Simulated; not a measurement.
# One crystal, many levels of theory: AsP (honeycomb bilayer), part 2 of 2

What gap does each level of theory give for AsP (honeycomb bilayer), and in what time?

Density functionals, hybrids and G0W0, plane waves, PAW. Known limits of the many-body steps: finite bands, screening cutoff and k mesh; no spin-orbit coupling in G0W0.

So far. Step 4 (HSE06 on the 6×6×1 mesh): Over mesh and listed points the gap is 1.113 eV, from k = (0.067, 0.067, 0.000) to k = (0.350, 0.000, 0.000). The least direct gap found is 2.102 eV, at k = (0.250, 0.000, 0.000). On the 6×6×1 mesh alone the same run gives 1.222 eV, so that mesh misses an edge of HSE06: 1.222 − 1.113 = +0.109 eV. HSE06 against PBE: 1.113 − 0.546 = +0.567 eV, with the same mesh, files and cutoff, and both edges at the same k points. The program's warnings for this run: metallic iterate.

In doubt: masses and optical values from hybrid runs of this build are listed as unsure, which bears on the screening that GW takes from such a start.

### 6. G0W0@HSE06, 6×6×1 mesh, 240 empty bands, screening to 45 eV, PAW set soft_1 files

This step: G0W0 on HSE06, plane waves, PAW; PAW set soft_1.

Contents of input.yaml:

```yaml
crystal:
  lattice:
    - [3.4395743765, 0.0, 0.0]
    - [-1.7197871883, 2.9787587883, 0.0]
    - [0.0, 0.0, 34.2]
  atoms:
    - { symbol: P, position: [0.3333333333, 0.6666666667, 0.4578477812] }
    - { symbol: As, position: [0.6666666667, 0.3333333333, 0.4192466198] }
    - { symbol: P, position: [0.0, 0.0, 0.5807533802] }
    - { symbol: As, position: [0.6666666667, 0.3333333333, 0.5422745579] }
  periodic: [true, true, false]
kpoints:
  mp_grid: { grid: [6, 6, 1] }
hamiltonian:
  xc: hse06
  pseudopotentials: { kind: paw, paw: { folder: soft_1 } }
scf:
  occupations: { method: fixed }
gw:
  n_empty_bands: 240
  ecut_chi: 45
  qp_bands: [v2, c2]
  qp_kpoints: band_edges
  screening: { model: contour_deformation }
```

Launch:

```sh
$ dft run input.yaml --threads 4 --pin off --max-ram 17510MiB --backend cpu --events-out ev --progress --plain --runs-dir out
```

Numbers of over 12 decimals in the logs are rounded to 6 here.

What it wrote:

```text
[...]
Crystal: 4 atoms, lattice volume = 350.402 Å³
Basis set: ecut = 420 eV, 6823 PW (Γ)
Bands: 24, of which v1, the nominal top of the filled ones, is band 20 counted from 1 (19 counted from 0)
Symmetry: 6 space group operations
[...]
k-points: 7 of 36 (time reversal used)
[...]
1    21     -3.0925    -8.7659    -3.3579   -12.6537  0.7738    -2.5596    -2.5627  root
     1    22     -2.5216    -8.6952    -3.3810   -12.6035  0.7760    -1.9890    -1.9943  root
[...]
6    19     -8.1193   -15.8730     2.2191   -13.7472  0.7250    -8.0266    -8.0260  root
     6    20     -7.8325   -16.1606     1.9269   -14.3438  0.7510    -7.7228    -7.7225  root
     6    21     -3.8848    -7.2566    -3.1159   -10.7448  0.7806    -3.5104    -3.5125  root
     6    22     -3.1993    -7.4633    -3.1953   -11.0589  0.7791    -2.7967    -2.7989  root
[key lines of the parts left out:]
Free energy (F): -11226.426324 eV
Fermi energy:    -5.372780 eV
```

It took 5.4 min on 4 threads of Arm Neoverse V1, shared host; peak memory 4.5 GiB.

Numbers from this step:

| Quantity | Value |
| --- | --- |
| bands summed | 260 |
| plane waves in the screening matrix | 211 |
| G0W0 gap over the corrected points | 1.654 eV |
| k of the valence top | 0, 0.1667, 0 |
| k of the conduction bottom | 0, 0.3333, 0 |
| starting gap on the mesh | 1.222 eV |
| Z at the valence top | 0.7722 |
| Z at the conduction bottom | 0.7856 |
| least direct G0W0 gap over the corrected points | 2.776 eV |

Over 5 of 7 irreducible mesh points the G0W0 gap is 1.654 eV, from k = (0.000, 0.167, 0.000) to k = (0.000, 0.333, 0.000). The HSE06 gap of this run on the mesh is 1.222 eV. Other states bound it: the two that bound the G0W0 gap lie 1.238 eV apart in HSE06, so state for state the correction is 1.654 − 1.238 = +0.416 eV, while gap against gap it is 1.654 − 1.222 = +0.432 eV. G0W0@HSE06 against G0W0@PBE with 536 bands: 1.654 − 1.420 = +0.234 eV. The runs also differ in empty bands (516 and 240) and screening cutoff (eV) (75.0 and 45), so how much of this comes from the start alone is not known. The program's warnings for this run: metallic iterate.

### 7. The ladder

Each gap is the least one over the points named; times are wall times on shared hosts, not benchmarks. A G0W0 time includes the run's own self-consistent start. Runs with listed points see these and the mesh alone, so an edge that moves elsewhere is missed. Rows marked * are further runs, not shown as steps, whose inputs differ from the G0W0 step on the same start in the columns given; solver thresholds can differ too.

```csv
level,mesh,"files, cutoff","bands summed, screening",points,gap (eV),valence top,conduction bottom,least direct gap (eV),time
PBE,6×6×1,"soft_1 PAW, 420 eV",-,mesh and path,0.546,"(0.067, 0.067, 0.000)","(0.350, 0.000, 0.000)",1.459,4.8 s
PBE+SOC,6×6×1,"soft_1 PAW, 420 eV",-,mesh and listed points,0.517,"(0.067, 0.067, 0.000)","(0.350, 0.000, 0.000)",1.420,18 s
HSE06,6×6×1,"soft_1 PAW, 420 eV",-,mesh and listed points,1.113,"(0.067, 0.067, 0.000)","(0.350, 0.000, 0.000)",2.102,1.8 min
G0W0@PBE*,6×6×1,"soft_1 PAW, 420 eV","228, 41 eV",6 of 7 irreducible mesh points,1.308,"(0.000, 0.167, 0.000)","(0.000, 0.333, 0.000)",2.397,70 s
G0W0@PBE,6×6×1,"soft_1 PAW, 420 eV","536, 75 eV",6 of 7 irreducible mesh points,1.420,"(0.000, 0.167, 0.000)","(0.000, 0.333, 0.000)",2.485,6.6 min
G0W0@HSE06,6×6×1,"soft_1 PAW, 420 eV","260, 45 eV",5 of 7 irreducible mesh points,1.654,"(0.000, 0.167, 0.000)","(0.000, 0.333, 0.000)",2.776,5.4 min
```

### 8. What came out

```
PBE, over mesh and path                                          : 0.546 eV
PBE+SOC, over mesh and listed points                             : 0.517 eV
HSE06, over mesh and listed points                               : 1.113 eV
G0W0@PBE (536 bands, 6×6×1), over 6 of 7 irreducible mesh points : 1.420 eV
G0W0@HSE06, over 5 of 7 irreducible mesh points                  : 1.654 eV
known limits                                                     : finite bands, screening cutoff and k mesh; no spin-orbit coupling in G0W0
```

**Reading.** The rows run from 0.517 eV (PBE+SOC) to 1.654 eV (G0W0@HSE06). They differ in bands and screening cutoff of G0W0 and the points over which the gap was sought as well as in level, so only pairs that share these are like for like. PBE+SOC against PBE: 0.517 − 0.546 = −0.029 eV, with the same mesh, set of files (read in its fully relativistic form for the spin-orbit run) and cutoff, and both edges at the same k points. The spin-orbit run sees mesh and listed points alone, so its gap is an upper bound: the coupling can move an edge off these points, the more so as this crystal has no centre of inversion, and the change over the zone, its sign included where it is small, is not known. HSE06 against PBE: 1.113 − 0.546 = +0.567 eV, with the same mesh, files and cutoff, and both edges at the same k points. G0W0@PBE (536 bands, 6×6×1) moves the gap of its own start on the mesh by 1.420 − 0.654 = +0.766 eV, between the same two levels. Over mesh and path, PBE puts the valence top at k = (0.067, 0.067, 0.000) and conduction bottom at k = (0.350, 0.000, 0.000), where no G0W0 correction was computed. The G0W0 gap over the whole zone is therefore not known from this run; at its settings it can only be equal to or under the 1.420 eV found, and no correction is carried over from another point. For the start itself the gap is 0.546 eV over mesh and path and 0.654 eV on the mesh of the G0W0 run. G0W0@HSE06 moves the gap of its own start on the mesh by 1.654 − 1.222 = +0.432 eV, with other states at the edges (they lie 1.238 eV apart at the start). Over mesh and listed points, HSE06 puts the valence top at k = (0.067, 0.067, 0.000) and conduction bottom at k = (0.350, 0.000, 0.000), where no G0W0 correction was computed. The G0W0 gap over the whole zone is therefore not known from this run; at its settings it can only be equal to or under the 1.654 eV found, and no correction is carried over from another point. For the start itself the gap is 1.113 eV over mesh and listed points and 1.222 eV on the mesh of the G0W0 run. What spin-orbit coupling does to the G0W0 levels was not computed, so no sum with the G0W0 gap is formed. For G0W0@PBE: from 228 bands and 41 eV to 536 bands and 75 eV the gap moves by 1.420 − 1.308 = +0.112 eV; bands and screening cutoff rise together, so their parts are not told apart. Two runs can't test a law of convergence, so the limit is not known. The other G0W0 rows are shown at one basis each (260 bands), so their distance from the limit is not known here. For G0W0@HSE06: the program's warnings for this run: metallic iterate. The G0W0 runs are scalar-relativistic. No pair of G0W0 runs that differ in the mesh alone is shown (6×6×1 is a supercell whose nearest images lie 21 Å apart), so the error from the mesh is not known here. G0W0 is shown with one set of atomic data (soft_1 PAW), so the error from the files is not known here.

[Paths, hosts, dates, memory and timing lines, banners, echoed tables and standing remarks are left out of the program output.]

[Logs are printed without paths, hosts, clocks, repeated set-up lines and the standing remarks that a program may print on its own settings, such as how far it seeks lower states.]

[Runs of the session that timed out or met a known fault of the program may be left out.]

[Cells called generated may have been cut or substituted from an entry of the Crystallography Open Database or the Materials Project.]

[Hosts, paths, dates, database ids (printed as entryN), source tags and the programs' standing remarks are cut or masked in the printed files.]
